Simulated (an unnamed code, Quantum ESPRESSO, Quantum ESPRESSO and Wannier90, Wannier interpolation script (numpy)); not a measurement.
## free-standing square Pt monolayer, spacing 3.288 A: intrinsic Hall effects

Wanted: a Wannier model of free-standing square Pt monolayer, spacing 3.288 A with spin–orbit coupling, checked against the run, and its Hall response.

Method: PBE, plane waves, spinors with spin–orbit coupling; Wannier interpolation, in Quantum ESPRESSO and Wannier90.

### 1. The starting structure

The cell holds 1 atom: 1 Pt. Its edges and angles: a = 3.288 Å, b = 3.288 Å, c = 14.000 Å, α = 90.0°, β = 90.0°, γ = 90.0°. model lattice. Vacuum lies along c.

 

### 2. The state with spin–orbit coupling

Anomalous and spin Hall currents need spin–orbit coupling here, so the states are spinors from the start. The run fixes the density and the energy scale for the windows of the Wannier step. With the coupling on, the direction of the moments lowers the symmetry and decides which components may be finite.

Starting order: parallel moments, majority spin along (0.00, 0.00, 1.00).

Contents of scf.in:

```
&control
  calculation = 'scf', prefix = 'w', outdir = './tmp', pseudo_dir = './pseudo'
/
&system
  ibrav = 0, nat = 1, ntyp = 1
  ecutwfc = 85
  occupations = 'smearing', smearing = 'fd', degauss = 0.003675
  nbnd = 29
  noncolin = .true., lspinorb = .true.
  starting_magnetization(1) = 0.050, angle1(1) = 0.0000, angle2(1) = 0.0000
/
&electrons
  conv_thr = 1e-09, mixing_beta = 0.4, mixing_mode = 'local-TF', electron_maxstep = 100
/
CELL_PARAMETERS angstrom
 3.28800000 0.00000000 0.00000000
 0.00000000 3.28800000 0.00000000
 0.00000000 0.00000000 14.00000000
ATOMIC_SPECIES
 Pt 1.0 Pt.upf
ATOMIC_POSITIONS crystal
 Pt 0.00000000 0.00000000 0.50000000
K_POINTS automatic
 6 6 1 0 0 0
```

Started as:

```sh
$ OMP_NUM_THREADS=1 mpirun -n 2 pw.x -nk 2 -in scf.in > scf.out
```

Output:

```text
[excerpt: banner, timings and solver notes left out]
Program PWSCF v.7.5 starts
     bravais-lattice index     =            0
     lattice parameter (alat)  =       6.2134  a.u.
     unit-cell volume          =    1021.3821 (a.u.)^3
     number of atoms/cell      =            1
     number of atomic types    =            1
     number of electrons       =        18.00
     number of Kohn-Sham states=           29
     kinetic-energy cutoff     =      85.0000  Ry
     charge density cutoff     =     340.0000  Ry
     scf convergence threshold =      1.0E-09
     mixing beta               =       0.4000
     number of iterations used =            8  local-TF  mixing
     Exchange-correlation= PBE
                           (   1   4   3   4   0   0   0)
     Noncollinear calculation with spin-orbit
     celldm(1)=   6.213419  celldm(2)=   0.000000  celldm(3)=   0.000000
     celldm(4)=   0.000000  celldm(5)=   0.000000  celldm(6)=   0.000000
     crystal axes: (cart. coord. in units of alat)
               a(1) = (   1.000000   0.000000   0.000000 )
               a(2) = (   0.000000   1.000000   0.000000 )
               a(3) = (   0.000000   0.000000   4.257908 )
     reciprocal axes: (cart. coord. in units 2 pi/alat)
               b(1) = (  1.000000  0.000000  0.000000 )
[... cut ...]
     estimated scf accuracy    <       0.00008765 Ry
     total magnetization       =    -0.00     0.00     0.65 Bohr mag/cell
     absolute magnetization    =     0.73 Bohr mag/cell
     iteration #100     ecut=    85.00 Ry     beta= 0.40
     total energy              =    -261.37773411 Ry
     estimated scf accuracy    <       0.00008320 Ry
     total magnetization       =    -0.00    -0.00     0.66 Bohr mag/cell
     absolute magnetization    =     0.73 Bohr mag/cell
     End of self-consistent calculation
     convergence NOT achieved after 100 iterations: stopping
     XML data file, charge density
     Called by init_run:
     Called by electrons:
     Called by c_bands:
     Called by *egterg:
     Called by h_psi:
                                        0.00s GPU  (    1923 calls)
     General routines
     Parallel routines
=------------------------------------------------------------------------------=
   JOB DONE.
=------------------------------------------------------------------------------=
=------------------------------------------------------------------------------=
   JOB DONE.
=------------------------------------------------------------------------------=
```

It took 22 min on 2 MPI ranks of Intel Xeon at 2.70GHz, shared host.

No converged result was reached; the numbers in the log don't describe the system.

### 3. Outcome

```
Hall conductivities : none obtained
```

**Reading.** The self-consistent run didn't converge, so no Wannier model was built.

[Logs and program files are shortened in this print: banners, set-up blocks, solver, clock and traceback lines can be left out without a mark of their own.]

[Logs are printed without paths, hosts, clocks, repeated set-up lines and the standing remarks that a program may print on its own settings, such as how far it seeks lower states.]

[Hosts, paths, dates, database ids (printed as entryN), source tags and the programs' standing remarks are cut or masked in the printed files.]

[Where a cell is said to come from a database of computed structures, the database is the Materials Project.]

[Lattice constants of own cells that a recipe calls measured were typed without a cited source.]
